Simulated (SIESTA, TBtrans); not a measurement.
# 5 atomic layers of AlAs(001), As-terminated, between Fe(100) leads (relaxed at zero bias, lead layers held): electron transport, part 3 of 4

A study of how the conductance of 5 atomic layers of AlAs(001), As-terminated, between Fe(100) leads (relaxed at zero bias, lead layers held) changes with the level of theory. The current runs along the third cell vector; the first and last atoms are layers of the leads.

SIESTA 5.4.2 and TBtrans 5.4.2; PBE, numerical atomic orbitals (DZP), PseudoDojo norm-conserving files converted to PSML; other levels are named step by step (the session's first sound run).

So far. Step 3 (One principal layer of the lead): SIESTA lists orbital radii in bohr. The longest on the lead's atoms, 6.58 bohr, is 3.48 Å, so two such orbitals overlap up to 6.96 Å; the nearest atoms of layers two apart are 10.11 Å apart. The projectors of the pseudopotentials let the Hamiltonian reach a little farther than the overlap. Step 4 (Self-consistent junction, 0 V, case PBE, DZP, periodic): This run is periodic; the leads' self-energies come in only at the next step.

### 5. T(E) at 0 V, case PBE, DZP, periodic

This step: PBE, numerical atomic orbitals (DZP), PseudoDojo norm-conserving files converted to PSML; Hamiltonian of the periodic cell between leads' self-energies (TBtrans 5.4.2).

T(E) comes from the Green function of the saved Hamiltonian with both leads attached, energy by energy.

File TBT.fdf:

```
TS.Voltage 0 eV
TBT.HS DEV.TSHS
%block TBT.k
  12 0 0 0.0
  0 12 0 0.0
  0 0 1 0.0
%endblock TBT.k
%block TBT.Contour.line
  from -1.02 eV to 1.02 eV
  delta 0.04 eV
  method mid-rule
%endblock TBT.Contour.line
TBT.T.Bulk true
TBT.DOS.Gf true
TBT.T.Eig 0
TBT.Elecs.Eta 0.0001 eV
%include DEV.fdf
```

Started as:

```
$ OMP_NUM_THREADS=1 mpirun -n 8 tbtrans TBT.fdf > periodic.tbt0.out
```

Output:

```text
[set-up: chosen lines alone; mixer, timer, moment and ruler lines and repeats of a warning are left out throughout]
                           *  WELCOME TO TBtrans  *
reinit: Reading from file TBT.fdf
reinit: System Label: DEV
tbt: Number of transport k-points = 74
tbt: Electronic temperature (reference)             =  300.0000 K
tbt: No applied bias
tbt:           >> Electrodes <<
tbt: >> Left
tbt:   Chemical shift                               =    0.000000 eV
tbt:   Electronic temperature                       =  300.000000 K
tbt:   Electrode self-energy imaginary Eta          =  0.1000E-03 eV
tbt: >> Right
tbt:   Chemical shift                               =    0.000000 eV
tbt:   Electronic temperature                       =  300.000000 K
tbt:   Electrode self-energy imaginary Eta          =  0.1000E-03 eV
ts:              >> TBtrans contour <<
 Left principal cell is perfect!
 Right principal cell is perfect!
Region (15): [A]-device
  [ 13 -- 27 ]
  [ 1 -- 12 ]
  [ 13 -- 18 ]
  [ 28 -- 39 ]
  [ 20 -- 27 ]
Region (3): [TRI] device region
tbt: [memory] sum of electrode and sparse: 20.017 MB
tbt: Estimated file size of DEV.TBT_UP.nc: 10.506 MB
[...]
Currents (ensure entire Fermi function window):
Left -> Right, V [V] / I [A]:  0.00000     V /  0.00000     A
Left -> Right, V [V] / P [W]:  0.00000     V /  0.00000     W
[...]
tbt: Estimated file size of DEV.TBT_DN.nc: 10.506 MB
[...]
Currents (ensure entire Fermi function window):
Left -> Right, V [V] / I [A]:  0.00000     V /  0.00000     A
Left -> Right, V [V] / P [W]:  0.00000     V /  0.00000     W
```

The job ended after 20 min (8 MPI ranks of Arm Neoverse V1, shared host; peak memory 0.61 GiB).

Numbers from this step:

- transmission of spin up: 0.2489
- transmission of spin down: 0.1018
- open channels, spin up: 4.037
- open channels, spin down: 1.735
- conductance: 0.1768 G₀
- conductance per area: 8.55e13 S/m²

Each spin. The transmission by energy, zero at the Fermi level:

```
energy (eV)     up    down
     -1.000  0.302  0.0775
     -0.960  0.580  0.0563
     -0.920  0.428  0.0467
     -0.880  0.466  0.0521
     -0.800  0.433  0.0806
     -0.720  0.380  0.0992
     -0.640  0.341   0.129
     -0.600  0.325   0.133
     -0.520  0.320   0.126
     -0.440  0.334   0.146
     -0.360  0.315   0.145
     -0.320  0.313   0.142
     -0.240  0.289  0.0960
     -0.160  0.282   0.122
     -0.120  0.288   0.126
     -0.040  0.263  0.0600
      0.000  0.249   0.102
      0.040  0.261  0.0655
      0.120  0.322   0.197
      0.160  0.353   0.242
      0.240  0.285   0.168
      0.320  0.222  0.0774
      0.360  0.226  0.0567
      0.440  0.239  0.0662
      0.520  0.254  0.0723
      0.560  0.304   0.126
      0.600  0.283  0.0866
      0.640  0.283  0.0524
      0.720  0.265  0.0419
      0.800  0.273  0.0149
      0.880  0.285  0.0186
      0.920  0.295  0.0293
      1.000  0.319  0.0799
```

At the mean Fermi level; k in fractions of b1, b2. Transmission by k, spin up, the first 40 of 74 rows:

```
      k1       k2    weight         t
 -0.4167        0   0.01389    0.3573
 -0.3333        0   0.01389    0.4525
   -0.25        0   0.01389    0.6944
 -0.1667        0   0.01389    0.3392
-0.08333        0   0.01389    0.7031
       0        0  0.006944     0.759
     0.5        0  0.006944    0.3491
 -0.4167  0.08333   0.01389     0.286
 -0.3333  0.08333   0.01389    0.3503
   -0.25  0.08333   0.01389    0.5734
 -0.1667  0.08333   0.01389   0.06018
-0.08333  0.08333   0.01389    0.8203
       0  0.08333   0.01389    0.7054
 0.08333  0.08333   0.01389    0.8203
  0.1667  0.08333   0.01389   0.06018
    0.25  0.08333   0.01389    0.5734
  0.3333  0.08333   0.01389    0.3503
  0.4167  0.08333   0.01389     0.286
     0.5  0.08333   0.01389    0.2865
 -0.4167   0.1667   0.01389    0.1264
 -0.3333   0.1667   0.01389    0.1854
   -0.25   0.1667   0.01389    0.2897
 -0.1667   0.1667   0.01389    0.7091
-0.08333   0.1667   0.01389   0.06447
       0   0.1667   0.01389    0.3147
 0.08333   0.1667   0.01389   0.06447
  0.1667   0.1667   0.01389    0.7091
    0.25   0.1667   0.01389    0.2897
  0.3333   0.1667   0.01389    0.1854
  0.4167   0.1667   0.01389    0.1264
     0.5   0.1667   0.01389   0.04156
 -0.4167     0.25   0.01389   0.03195
 -0.3333     0.25   0.01389   0.02412
   -0.25     0.25   0.01389  0.008331
 -0.1667     0.25   0.01389    0.3014
-0.08333     0.25   0.01389    0.5613
       0     0.25   0.01389    0.6842
 0.08333     0.25   0.01389    0.5613
  0.1667     0.25   0.01389    0.3014
    0.25     0.25   0.01389  0.008331
```

Mulliken DOS an atom, spin up over height of the atomic layer and energy from the Fermi level.

Ten even steps from '_' (0.05 states/eV) to '@' (2.41 states/eV), each cell a mean:
```
____________________
____________________
____________________
____________________
____________________
____________________
____________________
____________________
__________________..
..________________..
..______________..::
..______________..::
::______________::--
::..__________..::--
--..__________..::--
--..__________..----
--..__________..----
--..__________..----
--::__________::----
==::__________::==--
**::__________::++**
%%--__________--@@@@
```
Columns: height of the atomic layer (Å) from 9.19 to 22.5; rows upwards: energy from the Fermi level (eV) from -1 to 1.

At the mean Fermi level; k in fractions of b1, b2. Transmission by k, spin down, the first 40 of 74 rows:

```
      k1       k2    weight         t
 -0.4167        0   0.01389     0.075
 -0.3333        0   0.01389   0.05505
   -0.25        0   0.01389   8.11e-4
 -0.1667        0   0.01389    0.2521
-0.08333        0   0.01389    0.6128
       0        0  0.006944   0.02186
     0.5        0  0.006944    0.1749
 -0.4167  0.08333   0.01389    0.1031
 -0.3333  0.08333   0.01389    0.0186
   -0.25  0.08333   0.01389  0.004496
 -0.1667  0.08333   0.01389  0.004829
-0.08333  0.08333   0.01389  0.009065
       0  0.08333   0.01389    0.5959
 0.08333  0.08333   0.01389  0.009065
  0.1667  0.08333   0.01389  0.004829
    0.25  0.08333   0.01389  0.004496
  0.3333  0.08333   0.01389    0.0186
  0.4167  0.08333   0.01389    0.1031
     0.5  0.08333   0.01389    0.1014
 -0.4167   0.1667   0.01389    0.8666
 -0.3333   0.1667   0.01389  0.002968
   -0.25   0.1667   0.01389   1.86e-4
 -0.1667   0.1667   0.01389  0.003665
-0.08333   0.1667   0.01389  0.004735
       0   0.1667   0.01389    0.2515
 0.08333   0.1667   0.01389  0.004735
  0.1667   0.1667   0.01389  0.003665
    0.25   0.1667   0.01389   1.86e-4
  0.3333   0.1667   0.01389  0.002968
  0.4167   0.1667   0.01389    0.8666
     0.5   0.1667   0.01389   0.01114
 -0.4167     0.25   0.01389  0.001593
 -0.3333     0.25   0.01389  0.001044
   -0.25     0.25   0.01389   2.18e-4
 -0.1667     0.25   0.01389   2.97e-4
-0.08333     0.25   0.01389  0.006107
       0     0.25   0.01389   0.01484
 0.08333     0.25   0.01389  0.006107
  0.1667     0.25   0.01389   2.97e-4
    0.25     0.25   0.01389   2.18e-4
```

Mulliken DOS an atom, spin down over height of the atomic layer and energy from the Fermi level.

Ten even steps from '_' (0.02 states/eV) to '@' (3.55 states/eV), each cell a mean:
```
..::__________::....
__..__________..__..
__..__________..____
__..__________..____
__::__________::____
__::__________::____
__::__________::____
__::__________--____
__::__________##::::
__--__________==....
::@@..________==..__
..==__________==..__
..::__________::..__
....__________......
....__________......
....__________......
..::__________::..::
::::__________::::::
::::__________::::::
::::__________::::--
::::__________::::--
::::__________::::--
```
Columns: height of the atomic layer (Å) from 9.19 to 22.5; rows upwards: energy from the Fermi level (eV) from -1 to 1.

Each spin. Open channels of the lead against energy, zero at the Fermi level:

```
energy (eV)    up  down
     -1.000  5.36  4.30
     -0.960  5.45  4.46
     -0.880  5.33  5.26
     -0.840  5.25  5.15
     -0.800  5.14  5.37
     -0.720  4.79  5.26
     -0.680  4.73  5.29
     -0.640  4.62  4.96
     -0.560  4.70  4.62
     -0.520  4.62  4.15
     -0.440  4.48  4.02
     -0.400  4.62  3.68
     -0.360  4.62  3.49
     -0.280  4.37  2.77
     -0.240  4.23  2.40
     -0.200  4.18  2.15
     -0.120  4.20  1.93
     -0.080  4.48  1.85
     -0.040  4.15  1.73
      0.000  4.04  1.73
      0.040  3.92  1.73
      0.080  3.73  1.68
      0.120  3.10  1.73
      0.200  2.66  1.57
      0.240  2.46  1.57
      0.280  2.27  1.54
      0.360  2.01  1.57
      0.400  1.98  1.73
      0.440  1.98  1.79
      0.520  2.08  1.91
      0.560  2.13  1.97
      0.640  2.13  2.00
      0.680  2.13  2.14
      0.720  2.19  2.19
      0.800  2.19  2.52
      0.840  2.21  2.80
      0.880  2.27  3.16
      0.960  2.27  3.41
      1.000  2.27  3.75
```

Each spin; device region. Table of density of states by energy, zero at the Fermi level; read off at these points; values in states/eV:

```
energy (eV)    up  down
     -1.000  20.0  9.58
     -0.920  14.2  9.47
     -0.800  9.47  10.1
     -0.720  8.60  9.34
     -0.600  8.13  8.65
     -0.520  7.48  7.58
     -0.440  7.67  7.44
     -0.320  6.87  6.51
     -0.240  6.24  4.85
     -0.160  5.69  7.01
     -0.040  4.77  10.9
      0.000  4.44  9.75
      0.040  4.15  24.5
      0.160  3.05  7.63
      0.240  2.76  5.18
      0.320  2.34  6.44
      0.440  2.14  4.14
      0.480  3.04  4.04
      0.520  2.54  5.36
      0.600  1.90  8.45
      0.720  1.78  3.47
      0.800  1.73  3.82
      0.920  1.76  5.67
      1.000  1.76  6.93
```

The conductance is 0.177 G0. By hand: With G0 = 2e²/h = 77.48 µS, G = 0.177 × 77.48 µS = 13.7 µS, a resistance of 73.0 kΩ a cell. Per area that is a resistance of 0.0117 Ω µm².

### 6. The junction at zero bias, case basis SZP

This step: PBE, numerical atomic orbitals (SZP), PseudoDojo norm-conserving files converted to PSML; periodic run of the junction (SIESTA 5.4.2).

Changed here: basis SZP. A smaller basis is cheaper as a rule and a larger one more complete; the conductance shows what that is worth. The electrode was run again at this level first.

File DEV.fdf:

```
SystemLabel DEV
NumberOfAtoms 39
NumberOfSpecies 3
%block ChemicalSpeciesLabel
  1 26 Fe
  2 33 As
  3 13 Al
%endblock ChemicalSpeciesLabel
LatticeConstant 1.0 Ang
%block LatticeVectors
  4.002224 0.000000 0.000000
  0.000000 4.002224 0.000000
  0.000000 0.000000 31.721556
%endblock LatticeVectors
AtomicCoordinatesFormat Ang
%block AtomicCoordinatesAndAtomicSpecies
  0.000000 0.000000 0.707500 1
  2.001112 2.001112 0.707500 1
  2.001112 0.000000 2.122500 1
  0.000000 2.001112 2.122500 1
  0.000000 0.000000 3.537500 1
  2.001112 2.001112 3.537500 1
  2.001112 0.000000 4.952500 1
  0.000000 2.001112 4.952500 1
  0.000000 0.000000 6.367500 1
  2.001112 2.001112 6.367500 1
  2.001112 0.000000 7.782500 1
  0.000000 2.001112 7.782500 1
  -0.000000 0.000000 9.193464 1
  2.001112 2.001112 9.190571 1
  2.001112 -0.000000 10.604422 1
  -0.000000 2.001112 10.661468 1
  0.000000 0.000000 12.189217 2
  2.001112 -0.000000 13.715158 3
  2.001112 2.001112 15.152820 2
  -0.000000 2.001112 16.591012 3
  0.000000 -0.000000 18.117069 2
  2.001112 0.000000 19.645493 1
  0.000000 2.001112 19.703621 1
  0.000000 -0.000000 21.115568 1
  2.001112 2.001112 21.118817 1
  2.001112 0.000000 22.529663 1
  -0.000000 2.001112 22.531880 1
  0.000000 0.000000 23.939056 1
  2.001112 2.001112 23.939056 1
  2.001112 0.000000 25.354056 1
  0.000000 2.001112 25.354056 1
  0.000000 0.000000 26.769056 1
  2.001112 2.001112 26.769056 1
  2.001112 0.000000 28.184056 1
  0.000000 2.001112 28.184056 1
  0.000000 0.000000 29.599056 1
  2.001112 2.001112 29.599056 1
  2.001112 0.000000 31.014056 1
  0.000000 2.001112 31.014056 1
%endblock AtomicCoordinatesAndAtomicSpecies
%block DM.InitSpin
  1 2.50
  2 2.50
  3 2.50
  4 2.50
  5 2.50
  6 2.50
  7 2.50
  8 2.50
  9 2.50
  10 2.50
  11 2.50
  12 2.50
  13 2.50
  14 2.50
  15 2.50
  16 2.50
  22 2.50
  23 2.50
  24 2.50
  25 2.50
  26 2.50
  27 2.50
  28 2.50
  29 2.50
  30 2.50
  31 2.50
  32 2.50
  33 2.50
  34 2.50
  35 2.50
  36 2.50
  37 2.50
  38 2.50
  39 2.50
%endblock DM.InitSpin
XC.Functional GGA
XC.Authors PBE
PAO.BasisSize SZP
PAO.EnergyShift 0.01 Ry
PAO.SplitNorm 0.15
Mesh.Cutoff 300 Ry
ElectronicTemperature 300 K
Spin polarized
MaxSCFIterations 200
SCF.MustConverge true
SCF.DM.Tolerance 0.0001
SCF.H.Tolerance 0.001 eV
SCF.Mixer.Method Pulay
SCF.Mixer.Weight 0.05
SCF.Mixer.History 10
WriteMullikenPop 1
%block kgrid.MonkhorstPack
  6 0 0 0.0
  0 6 0 0.0
  0 0 2 0.0
%endblock kgrid.MonkhorstPack
%block TS.Elecs
  Left
  Right
%endblock TS.Elecs
%block TS.Elec.Left
  HS ELEC.TSHS
  DM-init bulk
  chemical-potential Left
  semi-inf-direction -A3
  electrode-position 1
  bulk true
  Eta 0.0001 eV
  Out-of-core true
  tbt.Out-of-core false
%endblock TS.Elec.Left
%block TS.Elec.Right
  HS ELEC.TSHS
  DM-init bulk
  chemical-potential Right
  semi-inf-direction +A3
  electrode-position end -1
  bulk true
  Eta 0.0001 eV
  Out-of-core true
  tbt.Out-of-core false
%endblock TS.Elec.Right
%block TS.ChemPots
  Left
  Right
%endblock TS.ChemPots
%block TS.ChemPot.Left
  mu V/2
  contour.eq
    begin
      C-Left
      T-Left
    end
%endblock TS.ChemPot.Left
%block TS.Contour.C-Left
  part circle
  from -110.0 eV + V/2 to -10 kT + V/2
  points 40
  method g-legendre
%endblock TS.Contour.C-Left
%block TS.Contour.T-Left
  part tail
  from prev to inf
  points 10
  method g-fermi
%endblock TS.Contour.T-Left
%block TS.ChemPot.Right
  mu -V/2
  contour.eq
    begin
      C-Right
      T-Right
    end
%endblock TS.ChemPot.Right
%block TS.Contour.C-Right
  part circle
  from -110.0 eV - V/2 to -10 kT - V/2
  points 40
  method g-legendre
%endblock TS.Contour.C-Right
%block TS.Contour.T-Right
  part tail
  from prev to inf
  points 10
  method g-fermi
%endblock TS.Contour.T-Right
TS.Elecs.Neglect.Principal true
TS.Contours.Eq.Pole 2.5 eV
%block TS.Contours.nEq
  neq
%endblock TS.Contours.nEq
%block TS.Contour.nEq.neq
  part line
  from -|V|/2 - 5 kT to |V|/2 + 5 kT
  delta 0.02 eV
  method mid-rule
%endblock TS.Contour.nEq.neq
Diag.ParallelOverK true
SaveElectrostaticPotential true
DM.UseSaveDM true
SolutionMethod diagon
TS.HS.Save true
```

Started as:

```
$ OMP_NUM_THREADS=1 mpirun -n 8 siesta DEV.fdf > szp.scf0.out
```

Output:

```text
[...]
initatomlists: Number of atoms, orbitals, and projectors:     39   502   702
siesta: k-grid: Number of k-points = 46
Attempting to read DM from file... Failed...
InitMesh: MESH = 48 x 48 x 360 = 829440
[...]
iscf     Eharris(eV)        E_KS(eV)     FreeEng(eV)     dDmax    Ef(eV) dHmax(eV)
[...]
scf:   46  -124689.291330  -124689.291338  -124689.380498  0.000033 -3.977748  0.001373
   scf:   47  -124689.291330  -124689.291334  -124689.380500  0.000105 -3.977740  0.000929
   scf:   48  -124689.291341  -124689.291337  -124689.380501  0.000032 -3.977715  0.001114
   scf:   49  -124689.291326  -124689.291332  -124689.380501  0.000021 -3.977733  0.000867
[...]
SCF Convergence by DM+H criterion
max |DM_out - DM_in|         :     0.0000206562
max |H_out - H_in|      (eV) :     0.0008670366
SCF cycle converged after 49 iterations
siesta:         Total = -124689.291332
siesta:         Fermi =      -3.977733
Job completed
```

Wall time 6.8 min (8 MPI ranks); peak memory 2.3 GiB.

Numbers from this step:

```
free energy  : -124689.3805 eV
Fermi energy : -3.978 eV
orbitals     : 502
```

Mulliken moment by element, in μB:

```
element  atoms   mean  spread (r.m.s.)  least  largest
     Fe     34   2.23             0.19   2.10     2.72
     As      3  -0.06             0.05  -0.10     0.01
     Al      2   0.04             0.00   0.04     0.04
```

The atoms farthest from the mean of their element:

```
atom        x, y, z (Å)  Mulliken moment (μB)
Fe23  0.00, 2.00, 19.70                  2.72
Fe15  2.00, 0.00, 10.60                  2.72
Fe22  2.00, 0.00, 19.65                  2.72
Fe16  0.00, 2.00, 10.66                  2.72
Fe25  2.00, 2.00, 21.12                  2.36
Fe29  2.00, 2.00, 23.94                  2.10
Fe14   2.00, 2.00, 9.19                  2.35
 Fe3   2.00, 0.00, 2.12                  2.11
```

(Continued in part 4 of 4.)

[Logs are printed without paths, hosts, clocks, repeated set-up lines and the standing remarks that a program may print on its own settings, such as how far it seeks lower states.]

[Hosts, paths, dates, database ids (printed as entryN), source tags and the programs' standing remarks are cut or masked in the printed files.]

[The hand estimate by Mott's formula is printed only where it lies within 25 % of the full integral.]
